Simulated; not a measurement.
# Simulated STM of Ta(100)-c(2x2)-In, hollow site

Aim: Tersoff-Hamann images and vacuum spectra of Ta(100)-c(2x2)-In, hollow site.

Program: an electronic-structure code. Level of theory: plane-wave DFT, PBE, built-in PAW, in the first sound run; inputs show where later runs differ. Results are calculated unless marked as measured.

## (1) The starting structure

The cell holds 11 atoms: 10 Ta and 1 In. Cell: a = 4.681 Å, b = 4.681 Å, c = 25.775 Å, α = 90.0°, β = 90.0°, γ = 90.0°. Vacuum lies along c.

## (2) Relaxation

The structure is relaxed first, because levels and dipoles at a surface follow the positions of the outer atoms.

Contents of input.yaml:

```yaml
crystal:
  lattice:
    - [4.6810468915, 0.0, 0.0]
    - [0.0, 4.6810468915, 0.0]
    - [0.0, 0.0, 25.7753946274]
  atoms:
    - { symbol: Ta, position: [0.0, 0.0, 0.3297718667] }
    - { symbol: Ta, position: [0.5, 0.5, 0.3297718667] }
    - { symbol: Ta, position: [0.0, 0.5, 0.3939803889] }
    - { symbol: Ta, position: [0.5, 0.0, 0.3939803889] }
    - { symbol: Ta, position: [0.0, 0.0, 0.4581889112] }
    - { symbol: Ta, position: [0.5, 0.5, 0.4581889112] }
    - { symbol: Ta, position: [0.0, 0.5, 0.5223974335] }
    - { symbol: Ta, position: [0.5, 0.0, 0.5223974335] }
    - { symbol: Ta, position: [0.0, 0.0, 0.5866059557] }
    - { symbol: Ta, position: [0.5, 0.5, 0.5866059557] }
    - { symbol: In, position: [0.5, 0.0, 0.6702281333] }
kpoints:
  mp_grid: { grid: [6, 6, 1] }
hamiltonian:
  xc: pbe
scf:
  occupations: { method: fermi_dirac, width: 0.1 }
  convergence: { dr2_threshold: 1.0e-08 }
efield:
  axis: 3
  dipole_correction: true
  ramp_position: 0.97
  ramp_width: 0.06
relax:
  f_tol: 0.015
  max_steps: 90
  constraints: [{ sites: [0, 1, 2, 3] }]
output:
  write_potential: true
  write_density: true
  volumetric_format: npy
```

Run with:

```
$ dft run input.yaml --threads 4 --pin off --max-ram 6144MiB --backend cpu --events-out ev --progress --plain --runs-dir out
```

Numbers of over 12 decimals in the logs are rounded to 6 here.

Output:

```text
Engine: dft, aarch64-unknown-linux-gnu
Pseudopotentials: kind: paw
Pseudopotential: Ta, paw, valence charge 13, recommended cutoff 420 eV (normal), Ta.paw
Pseudopotential: In, paw, valence charge 13, recommended cutoff 420 eV (normal), In.paw
Functional definition: PBE
  parameter kappa = 0.804
  parameter beta = 0.066725
  exchange = pbe_x(kappa = kappa, mu = beta*pi^2/3)
  correlation = pbe_c(beta = beta)
Crystal: 11 atoms, lattice volume = 564.796 Å³
Basis set: ecut = 420 eV, 11039 PW (Γ), exchange–correlation on 64×64×360 points (8 copies of the dense FFT grid, shifted against one another)
Bands: 86, of which v1, the nominal top of the filled ones, is band 72 counted from 1 (71 counted from 0)
Symmetry: 8 space group operations
Space group: P4mm (ITA 99), of the structure as read, at distance tolerance 8.3e-5 Å
k-points: 10 of 36
Non-local potential: Ta, projectors of the file, l = 0: 3, l = 1: 2, l = 2: 2, l = 3: 1
Non-local potential: In, projectors of the file, l = 0: 2, l = 1: 2, l = 2: 2, l = 3: 2
PAW form: soft (Blöchl's): semilocal exchange-correlation on the pseudo side does not see the compensation charge
PAW one-centre angular grid: Ta, 590 points (default); XC on 64 Gauss nodes
PAW one-centre angular grid: In, 590 points (default); XC on 64 Gauss nodes
Initial density: superposition of atomic densities (neutral atoms: chi_scale 0, normalization atom), corrected by the library's trained network
Initial wavefunctions: pseudopotential atomic-orbital guess
Functional: x = pbe(κ = 0.804, μ = 0.219515), c = pbe(β = 0.066725)
SCF iter   1: F=—  HF=-104913.753779 eV  |F-HF|=—  |Δ(HF+E_count)|=         —  Δρ=7.36e-3  dr2=5.96e0  ethr=1.77e-3  p=0.017 e·Å  D=5.30e-3 V/Å  ΔV_dip=-0.14 eV  dr2_dipole=1.14e0  V_vac-E_F(+/−)=4.04/4.18 eV  ⟨swp⟩=11.0  Hψ=4078  notcnv=0  defer=1
efield: sawtooth ramp at fractional position 0.9700 (set: `efield.ramp_position`, or a place that a band, a saddle search or an elastic batch's reference lends), width 0.0600; the density the first Hamiltonian is built on has a dipole p = 0.017 e·Å; the dipole correction subtracts the counter field D = 5.30e-3 V/Å, which shifts the + side's vacuum level by -0.14 eV against the − side's; the planar-averaged density in the ramp window peaks in size at 4.6e-5 e/Å³
preconditioner: auto → LDOS  [metal: Δε(μ)=0.058 eV  Ē_g=5.363 eV  σ=0.100 eV  W_gap=0.14  n_scr=104 (ndim 8)  ℏωp=12.4 eV  f_vac=0.534  D(μ)=13.08/eV (n_scr^D=96)  β→1.0]
SCF iter   2: F=—  HF=-104913.607640 eV  |F-HF|=—  |Δ(HF+E_count)|=   1.46e-1  Δρ=3.69e-3  dr2=1.04e0  ethr=1.77e-3  p=-0.035 e·Å  D=-1.13e-2 V/Å  ΔV_dip=0.29 eV  dr2_dipole=2.74e-1  V_vac-E_F(+/−)=4.12/3.83 eV  ⟨swp⟩=3.4  Hψ=1197  notcnv=0
SCF iter   3: F=—  HF=-104913.573457 eV  |F-HF|=—  |Δ(HF+E_count)|=   3.42e-2  Δρ=7.87e-4  dr2=3.95e-2  ethr=7.27e-4  p=-0.015 e·Å  D=-4.69e-3 V/Å  ΔV_dip=0.12 eV  dr2_dipole=4.24e-3  V_vac-E_F(+/−)=4.09/3.97 eV  ⟨swp⟩=2.1  Hψ=1033  notcnv=0
SCF iter   4: F=—  HF=-104913.573604 eV  |F-HF|=—  |Δ(HF+E_count)|=   1.47e-4  Δρ=2.18e-4  dr2=1.23e-3  ethr=2.76e-5  p=-0.014 e·Å  D=-4.53e-3 V/Å  ΔV_dip=0.12 eV  dr2_dipole=3.26e-4  V_vac-E_F(+/−)=4.08/3.97 eV  ⟨swp⟩=1.8  Hψ=1010  notcnv=0
SCF iter   5: F=—  HF=-104913.573683 eV  |F-HF|=—  |Δ(HF+E_count)|=   7.90e-5  Δρ=9.38e-5  dr2=1.48e-4  ethr=8.61e-7  p=-0.012 e·Å  D=-3.84e-3 V/Å  ΔV_dip=0.10 eV  dr2_dipole=1.06e-6  V_vac-E_F(+/−)=4.08/3.98 eV  ⟨swp⟩=2.6  Hψ=1351  notcnv=0
SCF iter   6: F=—  HF=-104913.573668 eV  |F-HF|=—  |Δ(HF+E_count)|=   1.53e-5  Δρ=3.02e-5  dr2=1.46e-5  ethr=1.03e-7  p=-0.012 e·Å  D=-3.76e-3 V/Å  ΔV_dip=0.10 eV  dr2_dipole=1.17e-6  V_vac-E_F(+/−)=4.08/3.98 eV  ⟨swp⟩=2.1  Hψ=1278  notcnv=0
SCF iter   7: F=—  HF=-104913.573823 eV  |F-HF|=—  |Δ(HF+E_count)|=   1.55e-4  Δρ=1.17e-5  dr2=3.17e-6  ethr=1.02e-8  p=-0.011 e·Å  D=-3.68e-3 V/Å  ΔV_dip=0.09 eV  dr2_dipole=1.89e-7  V_vac-E_F(+/−)=4.08/3.98 eV  ⟨swp⟩=2.1  Hψ=1166  notcnv=0
SCF iter   8: F=—  HF=-104913.574094 eV  |F-HF|=—  |Δ(HF+E_count)|=   2.71e-4  Δρ=3.49e-6  dr2=1.54e-7  ethr=2.22e-9  p=-0.011 e·Å  D=-3.67e-3 V/Å  ΔV_dip=0.09 eV  dr2_dipole=3.31e-9  V_vac-E_F(+/−)=4.08/3.98 eV  ⟨swp⟩=2.0  Hψ=1086  notcnv=0
SCF iter   9: F=—  HF=-104913.574094 eV  |F-HF|=—  |Δ(HF+E_count)|=   9.67e-8  Δρ=1.11e-6  dr2=1.91e-8  ethr=1.08e-10  p=-0.011 e·Å  D=-3.67e-3 V/Å  ΔV_dip=0.09 eV  dr2_dipole=2.17e-16  V_vac-E_F(+/−)=4.08/3.98 eV  ⟨swp⟩=3.3  Hψ=1660  notcnv=0
SCF iter  10: F=-104913.574094 eV  HF=-104913.574094 eV  |F-HF|=1.37e-9  |Δ(HF+E_count)|=   1.95e-8  Δρ=4.67e-7  dr2=2.61e-9  ethr=6.99e-12  p=-0.011 e·Å  D=-3.68e-3 V/Å  ΔV_dip=0.09 eV  dr2_dipole=5.13e-11  V_vac-E_F(+/−)=4.08/3.98 eV  ⟨swp⟩=10.9  Hψ=6152  notcnv=0
SCF 1 converged in 10 iterations: F = -104913.574094 eV  dr2 = 2.61e-9
  greatest PAW one-centre occupation: 0.999 electrons in one spin orbital (limit 2), on the Ta atom at site 6 (counted from 0), in its partial waves of l = 0
relax step   1: F+E_penalty+E_count = -104913.57409379 eV  Δ(F+E_penalty+E_count) = +0.000e0 eV  max|allowed force component| = 1.104e0 eV/Å  Δτ_max = 0.0000 Å  (10 SCF iters, accepted)
Initial density: handed on by an earlier stage of this run
Initial wavefunctions: those handed on with the density
SCF iter   1: F=—  HF=-104914.084733 eV  |F-HF|=—  |Δ(HF+E_count)|=         —  Δρ=1.14e-2  dr2=1.08e1  ethr=3.10e-3  p=-0.011 e·Å  D=-3.68e-3 V/Å  ΔV_dip=0.09 eV  dr2_dipole=2.49e0  V_vac-E_F(+/−)=4.16/4.06 eV  ⟨swp⟩=7.0  Hψ=2264  notcnv=0
efield: sawtooth ramp at fractional position 0.9700 (set: `efield.ramp_position`, or a place that a band, a saddle search or an elastic batch's reference lends), width 0.0600; the density the first Hamiltonian is built on has a dipole p = -0.011 e·Å; the dipole correction subtracts the counter field D = -3.68e-3 V/Å, which shifts the + side's vacuum level by +0.09 eV against the − side's; the planar-averaged density in the ramp window peaks in size at 4.9e-6 e/Å³
preconditioner: auto → LDOS  [metal: Δε(μ)=0.008 eV  Ē_g=5.374 eV  σ=0.100 eV  W_gap=0.02  n_scr=104 (ndim 8)  ℏωp=12.4 eV  f_vac=0.539  D(μ)=12.97/eV (n_scr^D=96)  β→1.0]
SCF iter   2: F=—  HF=-104913.755089 eV  |F-HF|=—  |Δ(HF+E_count)|=   3.30e-1  Δρ=3.46e-3  dr2=2.66e-1  ethr=3.10e-3  p=-0.024 e·Å  D=-7.78e-3 V/Å  ΔV_dip=0.20 eV  dr2_dipole=7.59e-3  V_vac-E_F(+/−)=4.21/4.00 eV  ⟨swp⟩=3.2  Hψ=1158  notcnv=0
[...]
SCF iter   9: F=—  HF=-104913.857326 eV  |F-HF|=—  |Δ(HF+E_count)|=   9.35e-8  Δρ=1.18e-6  dr2=2.23e-8  ethr=6.99e-12  p=-0.037 e·Å  D=-1.18e-2 V/Å  ΔV_dip=0.31 eV  dr2_dipole=1.26e-9  V_vac-E_F(+/−)=4.29/3.98 eV  ⟨swp⟩=11.9  Hψ=6860  notcnv=0
SCF iter  10: F=-104913.857326 eV  HF=-104913.857326 eV  |F-HF|=3.03e-9  |Δ(HF+E_count)|=   1.38e-8  Δρ=3.91e-7  dr2=1.99e-9  ethr=6.99e-12  p=-0.037 e·Å  D=-1.18e-2 V/Å  ΔV_dip=0.31 eV  dr2_dipole=7.58e-11  V_vac-E_F(+/−)=4.29/3.98 eV  ⟨swp⟩=10.1  Hψ=6003  notcnv=0
SCF 3 converged in 10 iterations: F = -104913.857326 eV  dr2 = 1.99e-9
relax step   3: F+E_penalty+E_count = -104913.85732563 eV  Δ(F+E_penalty+E_count) = -1.212e-1 eV  max|allowed force component| = 2.205e-1 eV/Å  Δτ_max = 0.1940 Å  (10 SCF iters, accepted)
[...]
relax step   4: F+E_penalty+E_count = -104913.86721133 eV  Δ(F+E_penalty+E_count) = -9.886e-3 eV  max|allowed force component| = 8.542e-2 eV/Å  Δτ_max = 0.0520 Å  (9 SCF iters, accepted)
SCF iter   1: F=—  HF=-104913.868975 eV  |F-HF|=—  |Δ(HF+E_count)|=         —  Δρ=6.07e-4  dr2=3.70e-2  ethr=2.20e-4  p=-0.044 e·Å  D=-1.40e-2 V/Å  ΔV_dip=0.36 eV  dr2_dipole=1.29e-2  V_vac-E_F(+/−)=4.34/3.98 eV  ⟨swp⟩=2.0  Hψ=1266  notcnv=0
efield: sawtooth ramp at fractional position 0.9700 (set: `efield.ramp_position`, or a place that a band, a saddle search or an elastic batch's reference lends), width 0.0600; the density the first Hamiltonian is built on has a dipole p = -0.044 e·Å; the dipole correction subtracts the counter field D = -1.40e-2 V/Å, which shifts the + side's vacuum level by +0.36 eV against the − side's; the planar-averaged density in the ramp window peaks in size at 4.6e-6 e/Å³
preconditioner: auto → LDOS  [metal: Δε(μ)=0.014 eV  Ē_g=5.384 eV  σ=0.100 eV  W_gap=0.04  n_scr=104 (ndim 8)  ℏωp=12.4 eV  f_vac=0.547  D(μ)=13.34/eV (n_scr^D=96)  β→1.0]
SCF iter   2: F=—  HF=-104913.868075 eV  |F-HF|=—  |Δ(HF+E_count)|=   9.00e-4  Δρ=2.43e-4  dr2=5.58e-4  ethr=2.58e-5  p=-0.042 e·Å  D=-1.35e-2 V/Å  ΔV_dip=0.35 eV  dr2_dipole=4.53e-5  V_vac-E_F(+/−)=4.33/3.98 eV  ⟨swp⟩=1.5  Hψ=995  notcnv=0
SCF iter   3: F=—  HF=-104913.868069 eV  |F-HF|=—  |Δ(HF+E_count)|=   6.03e-6  Δρ=1.80e-4  dr2=4.22e-4  ethr=3.90e-7  p=-0.041 e·Å  D=-1.33e-2 V/Å  ΔV_dip=0.34 eV  dr2_dipole=1.73e-5  V_vac-E_F(+/−)=4.33/3.98 eV  ⟨swp⟩=3.0  Hψ=1758  notcnv=0
SCF iter   4: F=—  HF=-104913.867978 eV  |F-HF|=—  |Δ(HF+E_count)|=   9.15e-5  Δρ=3.28e-5  dr2=1.83e-5  ethr=2.95e-7  p=-0.042 e·Å  D=-1.34e-2 V/Å  ΔV_dip=0.35 eV  dr2_dipole=2.46e-6  V_vac-E_F(+/−)=4.33/3.98 eV  ⟨swp⟩=2.0  Hψ=1323  notcnv=0
SCF iter   5: F=—  HF=-104913.868122 eV  |F-HF|=—  |Δ(HF+E_count)|=   1.44e-4  Δρ=1.25e-5  dr2=1.40e-6  ethr=1.28e-8  p=-0.042 e·Å  D=-1.34e-2 V/Å  ΔV_dip=0.35 eV  dr2_dipole=8.28e-8  V_vac-E_F(+/−)=4.33/3.98 eV  ⟨swp⟩=2.6  Hψ=1305  notcnv=0
SCF iter   6: F=—  HF=-104913.868404 eV  |F-HF|=—  |Δ(HF+E_count)|=   2.82e-4  Δρ=5.10e-6  dr2=3.14e-7  ethr=9.81e-10  p=-0.042 e·Å  D=-1.34e-2 V/Å  ΔV_dip=0.35 eV  dr2_dipole=4.10e-10  V_vac-E_F(+/−)=4.33/3.98 eV  ⟨swp⟩=2.9  Hψ=1622  notcnv=0
SCF iter   7: F=—  HF=-104913.868404 eV  |F-HF|=—  |Δ(HF+E_count)|=   2.56e-7  Δρ=1.55e-6  dr2=1.76e-8  ethr=2.19e-10  p=-0.042 e·Å  D=-1.34e-2 V/Å  ΔV_dip=0.35 eV  dr2_dipole=2.65e-11  V_vac-E_F(+/−)=4.33/3.98 eV  ⟨swp⟩=2.2  Hψ=1203  notcnv=0
SCF iter   8: F=-104913.868404 eV  HF=-104913.868404 eV  |F-HF|=1.47e-8  |Δ(HF+E_count)|=   5.19e-8  Δρ=5.11e-7  dr2=2.08e-9  ethr=6.99e-12  p=-0.042 e·Å  D=-1.34e-2 V/Å  ΔV_dip=0.35 eV  dr2_dipole=6.42e-11  V_vac-E_F(+/−)=4.33/3.98 eV  ⟨swp⟩=11.0  Hψ=6330  notcnv=0
SCF 5 converged in 8 iterations: F = -104913.868404 eV  dr2 = 2.08e-9
relax step   5: F+E_penalty+E_count = -104913.86840384 eV  Δ(F+E_penalty+E_count) = -1.193e-3 eV  max|allowed force component| = 1.311e-2 eV/Å  Δτ_max = 0.0149 Å  (8 SCF iters, accepted)
NSCF: frozen V_eff on 10 k-points
the band table was solved once a step of the walk had ended and its energy, with any forces and stress, was formed, with the checks that follow a solve (4064 applications of the Hamiltonian). They found nothing against the state; the energy, forces and stress were not computed again (output.eigenvalues in the input reference)
WARN: The input density's exchange-correlation potential varies sharply where the density is thin. Do not read a vacuum level from v_tot or v_xc, or from such a field of the output density. On a cell that repeats whose density bears no net charge and no dipole along the vacuum's axis use v_es (v_loc + v_h of the components); under efield.dipole_correction with no amplitude use v_es + v_field, which holds any external [...]
SCF converged after 8 iterations
Free energy (F): -104913.868404 eV
Harris-Foulkes:  -104913.868404 eV  (|F-HF|=1.47e-8)
Internal energy: -104913.432390 eV  (E = F + TS)
E sigma→0 (E₀):  -104913.650397 eV
Entropy (-TS):   -0.436014 eV (-39.638 meV/atom)
Fermi energy:    3.939286 eV
Dipole field:    D = -0.013455 V/Å  (p = -0.041997 e·Å, saw-weighted, corrected)
Work function:   Φ+ = 4.3308 eV   Φ− = 3.9840 eV
Levels:          The Fermi level and band energies are counted from a zero that moves with the ramp; work functions are not
--- Per-component energies (eV) ---
  E_band       = -3081.396277
  E_kinetic    = 3883.190013
  E_local      = -156222.089941  (includes V_loc(G=0)·N_el)
  E_nonlocal   = 512.887292
  E_hartree    = 76148.633100
  E_xc         = -2389.650952
  E_vxc        = -2125.790084  (∫ρ·V_xc dr)
  E_paw        = -88116.422156  (= ΣΔE_a)
  E_vpaw       = -1425.655859  (= ΣTr[D̂ρ^β])
  E_aug_tail   = 0.001489  (compensation charges beyond the density's cutoff)
  E_efield     = 0.000283  (sawtooth field / dipole correction)
  E_vefield    = -1.214100  (∫n·V_field dr)
  E_ewald      = 61270.018483
  E_smearing   = -0.436014  (= −TS)
  E_closure    = 0.000000  (closes the sum)
  Σ components = -104913.868404   (vs F -104913.868404, Δ=0.00e0)
--- Forces (eV/Å), atoms counted from 1 ---
  atom   1  Ta     0.00000000     0.00000000     1.33885675
  atom   2  Ta     0.00000000     0.00000000     1.33885675
  atom   3  Ta     0.00000000     0.00000000    -1.29278091
  atom   4  Ta     0.00000000     0.00000000    -1.39271601
  atom   5  Ta     0.00000000     0.00000000    -0.00394436
  atom   6  Ta     0.00000000     0.00000000    -0.00394436
  atom   7  Ta     0.00000000     0.00000000     0.01310687
  atom   8  Ta     0.00000000     0.00000000     0.00784032
  atom   9  Ta     0.00000000     0.00000000    -0.00419456
  atom  10  Ta     0.00000000     0.00000000    -0.00419456
  atom  11  In     0.00000000     0.00000000     0.00312554
  max |Σ_I F_I| component: 1.15e-5 eV/Å
--- Band table (eV; the first three rows and the last of 10) ---
  k-point 0: bands = [... 68 lower, 4.4195, 4.4195, 4.5719, 4.5719, 4.7033, 4.8546, 4.8546, 4.9217, ... 10 higher]
  k-point 1: bands = [... 68 lower, 4.0151, 4.0508, 4.2475, 4.3131, 4.3750, 4.4797, 4.7169, 4.8683, ... 10 higher]
  k-point 2: bands = [... 68 lower, 3.3960, 3.4982, 3.6367, 3.6798, 3.8079, 4.1986, 4.3449, 4.4973, ... 10 higher]
  k-point 9: bands = [... 68 lower, 3.6089, 3.6871, 3.6871, 3.8050, 4.4662, 4.5536, 4.5536, 4.5642, ... 10 higher]
--- Relaxed structure (5 steps of the walk, 5 accepted, 0 SCFs on fresh bases) ---
  F+E_penalty+E_count = -104913.86840384 eV   max|allowed force component| = 1.311e-2 eV/Å
  atoms:
    - { symbol: Ta, position: [0.0, 0.0, 0.3297718667] }
    - { symbol: Ta, position: [0.5, 0.5, 0.3297718667] }
    - { symbol: Ta, position: [0.0, 0.5, 0.393980] }
    - { symbol: Ta, position: [0.5, 0.0, 0.393980] }
    - { symbol: Ta, position: [0, 0.0, 0.458172] }
    - { symbol: Ta, position: [0.5, 0.5, 0.458172] }
    - { symbol: Ta, position: [0, 0.5, 0.522747] }
    - { symbol: Ta, position: [0.5, 0.0, 0.524246] }
    - { symbol: Ta, position: [0, 0.0, 0.583020] }
    - { symbol: Ta, position: [0.5, 0.5, 0.583020] }
    - { symbol: In, position: [0.5, 0.0, 0.653703] }
```

The job ended after 1.9 min (4 threads of Arm Neoverse N1, shared host; peak memory 1.4 GiB; 7.5 min of CPU time).

The steps of the relaxation:

```tsv
step	energy less that of the first step (eV)	largest force component (eV/Å)
1	0.0000	1.1045
2	-0.1620	0.8351
3	-0.2832	0.2205
4	-0.2931	0.0854
5	-0.2943	0.0131
```

The run keeps the 8 symmetry operations that it works with, so distortions that break them were not tested.

The atoms that moved most (Å):

```tsv
atom	dx	dy	dz	length
In11	0.000	0.000	-0.426	0.426
Ta9	0.000	0.000	-0.092	0.092
Ta10	0.000	0.000	-0.092	0.092
Ta8	0.000	0.000	0.048	0.048
Ta7	0.000	0.000	0.009	0.009
```

Numbers from this step:

```
energy at zero smearing        : -104913.6504 eV
work function, upper face      : 4.331 eV
work function, lower face      : 3.984 eV
dipole along the normal        : -0.04200 e·Å
step between the vacuum levels : 0.3468 eV
```

The relaxation took 5 steps and lowered the energy by 0.29 eV; the largest force on the free atoms ends at 0.013 eV/Å.

The work function of the upper face is 4.33 eV.

[end of part 1 of 3]

[Logs are printed without paths, hosts, clocks, repeated set-up lines and the standing remarks that a program may print on its own settings, such as how far it seeks lower states.]

[Hosts, paths, dates, database ids (printed as entryN), source tags and the programs' standing remarks are cut or masked in the printed files.]
